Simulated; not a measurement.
**SnSe2 (1T monolayer): the gap up the ladder of methods**

Wanted: a ladder of band gaps for SnSe2 (1T monolayer), from density functionals to G0W0.

Calculated with an electronic-structure code; density functionals, hybrids and G0W0, plane waves, PAW.

**1. The structure**

The cell holds 3 atoms: 1 Sn and 2 Se. Its edges and angles: a = 3.829 Å, b = 3.829 Å, c = 29.600 Å, α = 90.0°, β = 90.0°, γ = 120.0°. It derives from Se2Sn1. Vacuum lies along c.

The structure was relaxed with PBE-D3(BJ). At the settings of the band run the largest force is still 0.08 eV/Å. The runs that relaxed it are not among those shown. The Coulomb interaction is cut off across the vacuum.

The logs state that the PAW files were generated under PBE.

**2. PBE on the 6×6×1 mesh**

Levels along a band path and on the mesh show where this functional puts the band edges.

This step: DFT, PBE, plane waves, PAW; PAW set soft_1.

input.yaml reads:

```yaml
crystal:
  lattice:
    - [3.8291208145, 0.0, 0.0]
    - [-1.9145604073, 3.3161158995, 0.0]
    - [0.0, 0.0, 29.6]
  atoms:
    - { symbol: Sn, position: [0.0, 0.0, 0.5] }
    - { symbol: Se, position: [0.3333333333, 0.6666666667, 0.5539893705] }
    - { symbol: Se, position: [0.6666666667, 0.3333333333, 0.4460106295] }
  periodic: [true, true, false]
kpoints:
  mp_grid: { grid: [6, 6, 1] }
  band_path:
    path:
      - [0, 0, 0]
      - [0.5, 0, 0]
      - [0.3333333333333, 0.3333333333333, 0]
      - [0, 0, 0]
    npoints: 10
hamiltonian:
  xc: pbe
  pseudopotentials: { kind: paw, paw: { folder: soft_1 } }
scf:
  occupations: { method: fermi_dirac, width: 0.02 }
  n_extra_bands: 5
output:
  eigenvalues: true
  forces: true
  stress: true
  write_density: true
  write_potential: true
  elf: true
  volumetric_format: npy
```

Started as:

```sh
$ dft run input.yaml --threads 3 --pin off --max-ram 92160MiB --backend cuda --events-out ev --progress --plain --runs-dir out --devices 1 --max-vram 13GiB
```

Numbers of over 12 decimals in the logs are rounded to 6 here.

Output:

```text
scf.n_extra_bands = 5 over 23 filled bands (N_el = 46.0): the run solves 28 bands
GPUs: using 1 of 1 available (devices: 1).
Engine: dft, x86_64-unknown-linux-gnu
Pseudopotentials: kind: paw
Pseudopotential: Sn, paw, valence charge 14, recommended cutoff 420 eV (normal), soft_1/Sn.paw
Pseudopotential: Se, paw, valence charge 16, recommended cutoff 420 eV (normal), soft_1/Se.paw
Functional definition: PBE
  parameter kappa = 0.804
  parameter beta = 0.066725
  exchange = pbe_x(kappa = kappa, mu = beta*pi^2/3)
  correlation = pbe_c(beta = beta)
device memory: the entry about to start is reckoned to put 4.1 GiB on a device that reports 29.1 GiB free (of which the cap on the GPU budget leaves the run 13.0 GiB)
GPU FFT provider: cuFFT
GPU libraries: cuBLAS 13.8.2, cuFFT 12.4.0, cuSOLVER 12.3.4
Crystal: 3 atoms, lattice volume = 375.855 Å³
Basis set: ecut = 420 eV, 7323 PW (Γ), exchange–correlation on 54×54×400 points (8 copies of the dense FFT grid, shifted against one another)
Bands: 28, of which v1, the nominal top of the filled ones, is band 23 counted from 1 (22 counted from 0)
Symmetry: 12 space group operations
Space group: P-3m1 (ITA 164), of the structure as read, at distance tolerance 7.2e-5 Å
k-points: 7 of 36
Non-local potential: Sn, projectors of the file, l = 0: 2, l = 1: 2, l = 2: 2, l = 3: 1
Non-local potential: Se, projectors of the file, l = 0: 2, l = 1: 2, l = 2: 3, l = 3: 1
PAW form: soft (Blöchl's): semilocal exchange-correlation on the pseudo side does not see the compensation charge
PAW one-centre angular grid: Sn, 590 points (default); XC on 64 Gauss nodes
PAW one-centre angular grid: Se, 590 points (default); XC on 64 Gauss nodes
Initial density: superposition of atomic densities (neutral atoms: chi_scale 0, normalization atom)
Initial wavefunctions: pseudopotential atomic-orbital guess
GPU buffer pool allocated for 145800 grid points (all kernels)
GPU transforms: local potential and band sums: pruned to the plane-wave sphere, on 25×25×200
Functional: x = pbe(κ = 0.804, μ = 0.219515), c = pbe(β = 0.066725)
iter 1 solved again at ethr=2.27e-3 eV; its pass at ethr=3.10e-3 eV (dr2=1.04e0 eV) is discarded
SCF iter   1: F=—  HF=-16963.746729 eV  |F-HF|=—  |Δ(HF+E_count)|=         —  Δρ=1.36e-2  dr2=1.05e0  ethr=2.27e-3  ⟨swp⟩=1.7  Hψ=1563  notcnv=0
preconditioner: auto → Resta (q_TF=auto, 1.922 Å⁻¹)  ε∞=1.4  [insulator: Δε(μ)=1.096 eV  Ē_g=15.573 eV  σ=0.020 eV  W_gap=1.00  n_scr=36 (ndim 8)  ℏωp=9.8 eV  f_vac=0.763  D(μ)=0.00/eV (n_scr^D=0)  ε∞_Penn≈1.4  vacuum switching on, ρ_ref=1.8e-2 e/Å³]
SCF iter   2: F=—  HF=-16963.485939 eV  |F-HF|=—  |Δ(HF+E_count)|=   2.61e-1  Δρ=5.91e-3  dr2=1.56e-1  ethr=2.27e-3  ⟨swp⟩=4.0  Hψ=367  notcnv=0
SCF iter   3: F=—  HF=-16963.467259 eV  |F-HF|=—  |Δ(HF+E_count)|=   1.87e-2  Δρ=3.15e-3  dr2=3.95e-2  ethr=3.40e-4  ⟨swp⟩=3.7  Hψ=405  notcnv=0  defer=6
SCF iter   4: F=—  HF=-16963.463770 eV  |F-HF|=—  |Δ(HF+E_count)|=   3.49e-3  Δρ=9.32e-4  dr2=2.67e-3  ethr=8.60e-5  ⟨swp⟩=3.0  Hψ=306  notcnv=0  defer=6
SCF iter   5: F=—  HF=-16963.463994 eV  |F-HF|=—  |Δ(HF+E_count)|=   2.24e-4  Δρ=1.48e-4  dr2=9.64e-5  ethr=5.80e-6  ⟨swp⟩=3.0  Hψ=332  notcnv=0  defer=6
SCF iter   6: F=—  HF=-16963.464114 eV  |F-HF|=—  |Δ(HF+E_count)|=   1.20e-4  Δρ=4.74e-5  dr2=5.73e-6  ethr=2.10e-7  ⟨swp⟩=3.6  Hψ=382  notcnv=0  defer=6
SCF iter   7: F=—  HF=-16963.464118 eV  |F-HF|=—  |Δ(HF+E_count)|=   4.16e-6  Δρ=1.20e-5  dr2=2.72e-7  ethr=1.24e-8  ⟨swp⟩=3.6  Hψ=355  notcnv=0  defer=6
SCF iter   8: F=-16963.464118 eV  HF=-16963.464118 eV  |F-HF|=3.54e-9  |Δ(HF+E_count)|=   2.92e-7  Δρ=1.34e-6  dr2=7.17e-9  ethr=2.17e-10  ⟨swp⟩=22.1  Hψ=2030  notcnv=0
SCF 1 converged in 8 iterations: F = -16963.464118 eV  dr2 = 7.17e-9
[...]
device memory: the entry about to start is reckoned to put 2.9 GiB on a device that reports 29.3 GiB free (of which the cap on the GPU budget leaves the run 13.0 GiB)
NSCF: frozen V_eff on 31 k-points
SCF converged after 8 iterations
Free energy (F): -16963.464118 eV
Harris-Foulkes:  -16963.464118 eV  (|F-HF|=3.54e-9)
Internal energy: -16963.464118 eV  (E = F + TS)
E sigma→0 (E₀):  -16963.464118 eV
Fermi energy:    -5.580858 eV
--- Per-component energies (eV) ---
  E_band       = -1498.822582
  E_kinetic    = 389.212811
  E_local      = -93398.014777  (includes V_loc(G=0)·N_el)
  E_nonlocal   = -563.661724
  E_hartree    = 46518.269644
  E_xc         = -295.030920
  E_vxc        = -259.745403  (∫ρ·V_xc dr)
  E_paw        = -8631.800614  (= ΣΔE_a)
  E_vpaw       = -703.163357  (= ΣTr[D̂ρ^β])
  E_aug_tail   = -0.000466  (compensation charges beyond the density's cutoff)
  E_ewald      = 39017.561927
  E_smearing   = -0.000000  (= −TS)
  E_closure    = 0.000000  (closes the sum)
  Σ components = -16963.464118   (vs F -16963.464118, Δ=0.00e0)
--- Forces (eV/Å), atoms counted from 1 ---
  atom   1  Sn     0.00000000     0.00000000     0.00000000
  atom   2  Se    -0.00000000    -0.00000000     0.08050201
  atom   3  Se     0.00000000     0.00000000    -0.08050201
  max |Σ_I F_I| component: 1.16e-18 eV/Å
--- 2D stress c σ (N/m, compression-positive) ---
        0.984532       0.000000       0.000000
        0.000000       0.984532       0.000000
        0.000000       0.000000       0.000000
  P = ½ c Tr σ = 0.9845 N/m
--- Band table (eV; the first three rows and the last of 7) ---
  k-point 0: bands = [... 19 lower, -6.4301, -6.4301, -6.0430, -6.0430, -4.3816, -2.8576, -1.3477, -1.3477, ... 1 higher]
  k-point 1: bands = [... 19 lower, -7.2254, -7.0877, -6.9372, -5.9808, -3.7341, -2.1119, -1.0361 (-1.0361°), -0.8101, ... 1 higher]
  k-point 2: bands = [... 19 lower, -8.2313, -7.8639, -6.7285, -6.1902, -4.6768, -1.7999, -0.5927, -0.2720, ... 1 higher]
  k-point 6: bands = [... 19 lower, -9.6012, -9.2336, -6.8415, -6.8415, -4.1753, -0.7480, -0.7480, 0.6121, ... 1 higher]
  ° read free of the cell's end (the report's vacuum.weakly_bound_levels)
```

Wall time 16 s (1 × NVIDIA H100 80GB HBM3 (shared by 6 runs) with 3 threads of AMD EPYC 7R13 (Zen 3), shared host); peak memory 1 GiB.

This step gave:

```
filled bands                    : 23
gap                             : 0.7749 eV
valence top at                  : k = (0.100, 0.000, 0.000)
conduction bottom at            : M
least direct gap                : 1.118 eV
cell height                     : 29.60 Å
thickness between outer atoms   : 3.196 Å
ionisation potential (top face) : 5.970 eV
electron affinity (top face)    : 5.195 eV
```

Over mesh and path the gap is 0.775 eV, from k = (0.100, 0.000, 0.000) to k = (0.500, 0.000, 0.000). The least direct gap found is 1.118 eV, at k = (0.500, 0.000, 0.000). On the 6×6×1 mesh alone the same run gives 0.786 eV, so that mesh misses an edge of PBE: 0.786 − 0.775 = +0.011 eV.

**3. PBE+SOC on the 6×6×1 mesh**

This run has two-component orbitals with spin-orbit coupling.

This step: DFT, PBE with spin-orbit coupling, plane waves, PAW; PAW set soft_1.

input.yaml reads:

```yaml
crystal:
  lattice:
    - [3.8291208145, 0.0, 0.0]
    - [-1.9145604073, 3.3161158995, 0.0]
    - [0.0, 0.0, 29.6]
  atoms:
    - { symbol: Sn, position: [0.0, 0.0, 0.5] }
    - { symbol: Se, position: [0.3333333333, 0.6666666667, 0.5539893705] }
    - { symbol: Se, position: [0.6666666667, 0.3333333333, 0.4460106295] }
  periodic: [true, true, false]
kpoints:
  mp_grid: { grid: [6, 6, 1] }
  band_path:
    path:
      - [0.0, 0.0, 0.0]
      - [0.5, 0.0, 0.0]
      - [0.3333333333, 0.3333333333, 0.0]
      - [0.1, 0.0, 0.0]
    npoints: 1
hamiltonian:
  xc: pbe
  pseudopotentials: { kind: paw_fr, paw: { folder: soft_1 } }
scf:
  occupations: { method: fermi_dirac, width: 0.02 }
  n_extra_bands: 10
magnetization:
  noncollinear: true
  spin_orbit: true
output:
  eigenvalues: true
  forces: true
  stress: true
```

Output:

```text
[...]
GPUs: using 1 of 1 available (devices: 1).
[...]
non-collinear run that drives no moment, with spin-orbit: no starting moment large enough to seed its density (crystal.atoms[].spin), no starting occupations that ask for one, no magnetisation constraint and no magnetic field, so the semilocal B_xc is pinned to zero
[...]
GPU FFT provider: cuFFT
GPU libraries: cuBLAS 13.8.2, cuFFT 12.4.0, cuSOLVER 12.3.4
Crystal: 3 atoms, lattice volume = 375.855 Å³
Basis set: ecut = 420 eV, 7323 PW (Γ), exchange–correlation on 54×54×400 points (8 copies of the dense FFT grid, shifted against one another)
Bands: 56, of which v1, the nominal top of the filled ones, is band 46 counted from 1 (45 counted from 0)
Symmetry: 12 space group operations + 12 with time reversal
[...]
k-points: 7 of 36
[...]
--- Forces (eV/Å), atoms counted from 1 ---
  atom   1  Sn     0.00000000     0.00000000     0.00000000
  atom   2  Se    -0.00000000    -0.00000000     0.08572702
  atom   3  Se     0.00000000     0.00000000    -0.08572702
  max |Σ_I F_I| component: 1.16e-18 eV/Å
--- 2D stress c σ (N/m, compression-positive) ---
        1.010677       0.000000       0.000000
        0.000000       1.010677       0.000000
        0.000000       0.000000       0.000000
  P = ½ c Tr σ = 1.0107 N/m
--- Band table (eV; the first three rows and the last of 7) ---
  k-point 0: bands = [... 42 lower, -6.1878, -6.1878, -5.9064, -5.9064, -4.3650, -4.3650, -2.8976, -2.8976, ... 6 higher]
  k-point 1: bands = [... 42 lower, -6.9043, -6.9043, -5.9686, -5.9686, -3.7284, -3.7284, -2.1475, -2.1475, ... 6 higher]
  k-point 2: bands = [... 42 lower, -6.7518, -6.7518, -6.1680, -6.1680, -4.6658, -4.6658, -1.8191, -1.8191, ... 6 higher]
  k-point 6: bands = [... 42 lower, -6.8753, -6.8753, -6.8035, -6.8035, -4.1688, -4.1688, -0.8442, -0.8442, ... 6 higher]
  ° read free of the cell's end (the report's vacuum.weakly_bound_levels)
[key lines of the parts left out:]
SCF converged after 8 iterations
Magnetization: |M| = 0.0000 μB,  M = (+0.0000, +0.0000, +0.0000) μB
Free energy (F): -16965.937111 eV
Fermi energy:    -5.550246 eV
```

Wall time 9 s (1 × NVIDIA H100 80GB HBM3 (shared by 6 runs) with 3 threads); peak memory 1.1 GiB; 11 s of CPU time.

This step gave:

| Quantity | Value |
| --- | --- |
| gap | 0.7295 eV |
| valence top at | Γ |
| conduction bottom at | M |
| least direct gap | 1.104 eV |
| cell height | 29.60 Å |
| thickness between outer atoms | 3.196 Å |
| ionisation potential (top face) | 5.906 eV |
| electron affinity (top face) | 5.177 eV |

Over mesh and listed points the gap is 0.730 eV, from k = Γ to k = (0.500, 0.000, 0.000). The least direct gap found is 1.104 eV, at k = (0.500, 0.000, 0.000). PBE+SOC against PBE: 0.730 − 0.775 = −0.045 eV. Mesh, set of files and cutoff are the same, but the valence top lies at another k point, so this need not be the shift of one pair of states. The spin-orbit run sees mesh and listed points alone, so its gap is an upper bound: the coupling can move an edge off these points, and the change over the zone, its sign included where it is small, is not known.

**4. HSE06 on the 6×6×1 mesh**

HSE06 mixes in a quarter of exact exchange at short range.

This step: DFT, HSE06, plane waves, PAW; PAW set soft_1.

input.yaml, the sections that differ from step 3:

```yaml
hamiltonian:
  xc: hse06
  pseudopotentials: { kind: paw, paw: { folder: soft_1 } }
scf:
  occupations: { method: fixed }
  n_extra_bands: 5
output:
  eigenvalues: true
  write_density: true
  write_potential: true
  elf: true
  volumetric_format: npy
# crystal, kpoints: as in step 3
# magnetization: removed
```

Output:

```text
[...]
GPUs: using 1 of 1 available (devices: 1).
[...]
davidson cushion auto → on  (no smearing: the cushion is to keep the highest requested band from converging to the state above it; pin scf.eigensolver.cushion to override)
[...]
GPU FFT provider: cuFFT
GPU libraries: cuBLAS 13.8.2, cuFFT 12.4.0, cuSOLVER 12.3.4
Crystal: 3 atoms, lattice volume = 375.855 Å³
Basis set: ecut = 420 eV, 7323 PW (Γ)
[...]
k-point 0: bands = [... 19 lower, -7.0386, -7.0386, -6.5900, -6.5900, -4.1762, -2.5915, -0.9887, -0.9887, ... 1 higher]
  k-point 1: bands = [... 19 lower, -7.8819, -7.7506, -7.5804, -6.5238, -3.5137, -1.8129, -0.6826, -0.3972, ... 1 higher]
  k-point 2: bands = [... 19 lower, -9.0069, -8.6013, -7.3795, -6.7545, -4.5356, -1.4827, -0.2800, 0.1908, ... 1 higher]
  k-point 6: bands = [... 19 lower, -10.4989, -10.1002, -7.4868, -7.4868, -3.9759, -0.3678, -0.3678, 1.1307, ... 1 higher]
  the weakly bound empty levels are not read free of the cell's end (exact_exchange)
[key lines of the parts left out:]
Free energy (F): -16970.581906 eV
Fermi energy:    -6.523780 eV
```

Run time: 36 s. Hardware: 1 × NVIDIA H100 80GB HBM3 (shared by 6 runs) with 3 threads; peak memory 1.5 GiB.

This step gave:

- gap: 1.410 eV
- valence top at: k = (0.100, 0.000, 0.000)
- conduction bottom at: M
- least direct gap: 1.788 eV
- ionisation potential (top face): 6.513 eV
- electron affinity (top face): 5.103 eV
- exact-exchange fraction: 0.25

Over mesh and listed points the gap is 1.410 eV, from k = (0.100, 0.000, 0.000) to k = (0.500, 0.000, 0.000). The least direct gap found is 1.788 eV, at k = (0.500, 0.000, 0.000). On the 6×6×1 mesh alone the same run gives 1.421 eV, so that mesh misses an edge of HSE06: 1.421 − 1.410 = +0.011 eV. HSE06 against PBE: 1.410 − 0.775 = +0.635 eV, with the same mesh, files and cutoff, and both edges at the same k points. The program's warnings for this run: xc potential rough in thin density.

**5. G0W0@PBE, 6×6×1 mesh, 499 empty bands, screening to 70 eV, PAW set soft_1 files**

G0W0 replaces the xc potential by a self-energy built once from the orbitals of the start. Levels are corrected in the window of bands that the input names, at points of the mesh.

This step: G0W0 on PBE, plane waves, PAW; PAW set soft_1.

input.yaml reads:

```yaml
crystal:
  lattice:
    - [3.8291208145, 0.0, 0.0]
    - [-1.9145604073, 3.3161158995, 0.0]
    - [0.0, 0.0, 29.6]
  atoms:
    - { symbol: Sn, position: [0.0, 0.0, 0.5] }
    - { symbol: Se, position: [0.3333333333, 0.6666666667, 0.5539893705] }
    - { symbol: Se, position: [0.6666666667, 0.3333333333, 0.4460106295] }
  periodic: [true, true, false]
kpoints:
  mp_grid: { grid: [6, 6, 1] }
hamiltonian:
  xc: pbe
  pseudopotentials: { kind: paw, paw: { folder: soft_1 } }
scf:
  occupations: { method: fixed }
  convergence: { dr2_threshold: 1.0e-10 }
gw:
  n_empty_bands: 499
  ecut_chi: 70.0
  qp_bands: [v2, c2]
  qp_kpoints: band_edges
  screening: { model: contour_deformation }
```

Output:

```text
GPUs: using 1 of 1 available (devices: 1).
[...]
GPU FFT provider: cuFFT
GPU libraries: cuBLAS 13.8.2, cuFFT 12.4.0, cuSOLVER 12.3.4
Crystal: 3 atoms, lattice volume = 375.855 Å³
Basis set: ecut = 420 eV, 7323 PW (Γ)
Bands: 28, of which v1, the nominal top of the filled ones, is band 23 counted from 1 (22 counted from 0)
[... 1 set-up line as in the run before ...]
[...]
k-points: 7 of 36
[...]
1    25     -2.1118    -7.7629    -3.6074   -11.8602  0.7675    -1.6127    -1.6219  root
[...]
6    22     -6.8415   -16.8288     2.0428   -14.2513  0.6925    -7.3918    -7.3763  root
     6    23     -6.8415   -16.8288     2.0428   -14.2513  0.6925    -7.3918    -7.3763  root
     6    24     -4.1754   -11.0837    -2.9958   -14.6533  0.7280    -3.5891    -3.6015  root
     6    25     -0.7480    -7.8996    -3.9316   -12.3685  0.7437    -0.1943    -0.2106  root
[key lines of the parts left out:]
SCF converged after 10 iterations
Free energy (F): -16963.464108 eV
Fermi energy:    -5.980859 eV
```

It took 54 s on 1 × NVIDIA H100 80GB HBM3 (shared by 6 runs) with 3 threads; peak memory 2 GiB.

This step gave:

| Item | Value |
| --- | --- |
| bands summed | 522 |
| plane waves in the screening matrix | 527 |
| G0W0 gap over the corrected points | 1.712 eV |
| k of the valence top | 0, 0.1667, 0 |
| k of the conduction bottom | 0, -0.5, 0 |
| starting gap on the mesh | 0.7858 eV |
| Z at the valence top | 0.7142 |
| Z at the conduction bottom | 0.7422 |
| least direct G0W0 gap over the corrected points | 2.073 eV |

Over 6 of 7 irreducible mesh points the G0W0 gap is 1.712 eV, from k = (0.000, 0.167, 0.000) to k = (0.000, -0.500, 0.000). The PBE gap of this run on the mesh is 0.786 eV. The two states that bound the G0W0 gap lie that far apart at the start, so the correction of the gap is 1.712 − 0.786 = +0.926 eV.

**6. The ladder**

Each gap is the least one over the points named; times are wall times on shared hosts, not benchmarks. A G0W0 time includes the run's own self-consistent start. Runs with listed points see these and the mesh alone, so an edge that moves elsewhere is missed. Rows marked * are further runs, not shown as steps, whose inputs differ from the G0W0 step on the same start in the columns given; solver thresholds can differ too. Symmetry makes (0.500, 0.000, 0.000) and (0.000, -0.500, 0.000) one point.

| level | mesh | files, cutoff | bands summed, screening | points | gap (eV) | valence top | conduction bottom | least direct gap (eV) | time |
| --- | --- | --- | --- | --- | --- | --- | --- | --- | --- |
| PBE | 6×6×1 | soft_1 PAW, 420 eV | - | mesh and path | 0.775 | (0.100, 0.000, 0.000) | (0.500, 0.000, 0.000) | 1.118 | 16 s |
| PBE+SOC | 6×6×1 | soft_1 PAW, 420 eV | - | mesh and listed points | 0.730 | Γ | (0.500, 0.000, 0.000) | 1.104 | 9 s |
| HSE06 | 6×6×1 | soft_1 PAW, 420 eV | - | mesh and listed points | 1.410 | (0.100, 0.000, 0.000) | (0.500, 0.000, 0.000) | 1.788 | 36 s |
| G0W0@PBE* | 6×6×1 | soft_1 PAW, 420 eV | 222, 38 eV | 6 of 7 irreducible mesh points | 1.687 | (0.000, 0.167, 0.000) | (0.000, -0.500, 0.000) | 2.070 | 26 s |
| G0W0@PBE | 6×6×1 | soft_1 PAW, 420 eV | 522, 70 eV | 6 of 7 irreducible mesh points | 1.712 | (0.000, 0.167, 0.000) | (0.000, -0.500, 0.000) | 2.073 | 54 s |

**7. Results**

* PBE, over mesh and path: 0.775 eV
* PBE+SOC, over mesh and listed points: 0.730 eV
* HSE06, over mesh and listed points: 1.410 eV
* G0W0@PBE (522 bands, 6×6×1), over 6 of 7 irreducible mesh points: 1.712 eV
* known limits: finite bands, screening cutoff and k mesh; no spin-orbit coupling in G0W0; screening cutoff under 40 eV in some runs

**Reading.** The rows run from 0.730 eV (PBE+SOC) to 1.712 eV (G0W0@PBE (522 bands, 6×6×1)). They differ in bands and screening cutoff of G0W0 and the points over which the gap was sought as well as in level, so only pairs that share these are like for like. HSE06 against PBE: 1.410 − 0.775 = +0.635 eV, with the same mesh, files and cutoff, and both edges at the same k points. G0W0@PBE (522 bands, 6×6×1) moves the gap of its own start on the mesh by 1.712 − 0.786 = +0.926 eV, between the same two levels. Over mesh and path, PBE puts the valence top at k = (0.100, 0.000, 0.000), where no G0W0 correction was computed. The G0W0 gap over the whole zone is therefore not known from this run; at its settings it can only be equal to or under the 1.712 eV found, and no correction is carried over from another point. For the start itself the gap is 0.775 eV over mesh and path and 0.786 eV on the mesh of the G0W0 run. What spin-orbit coupling does to the G0W0 levels was not computed, so no sum with the G0W0 gap is formed. For G0W0@PBE: from 222 bands and 38 eV to 522 bands and 70 eV the gap moves by 1.712 − 1.687 = +0.025 eV; bands and screening cutoff rise together, so their parts are not told apart. Two runs can't test a law of convergence, so the limit is not known. The G0W0 runs are scalar-relativistic. No pair of G0W0 runs that differ in the mesh alone is shown (6×6×1 is a supercell whose nearest images lie 23 Å apart), so the error from the mesh is not known here. G0W0 is shown with one set of atomic data (soft_1 PAW), so the error from the files is not known here. A screening cutoff under 40 eV is crude: G0W0@PBE with 222 bands at 38 eV.

[Paths, hosts, dates, memory and timing lines, banners, echoed tables and standing remarks are left out of the program output.]

[Logs are printed without paths, hosts, clocks, repeated set-up lines and the standing remarks that a program may print on its own settings, such as how far it seeks lower states.]

[Runs of the session that timed out or met a known fault of the program may be left out.]

[Cells called generated may have been cut or substituted from an entry of the Crystallography Open Database or the Materials Project.]

[Hosts, paths, dates, database ids (printed as entryN), source tags and the programs' standing remarks are cut or masked in the printed files.]
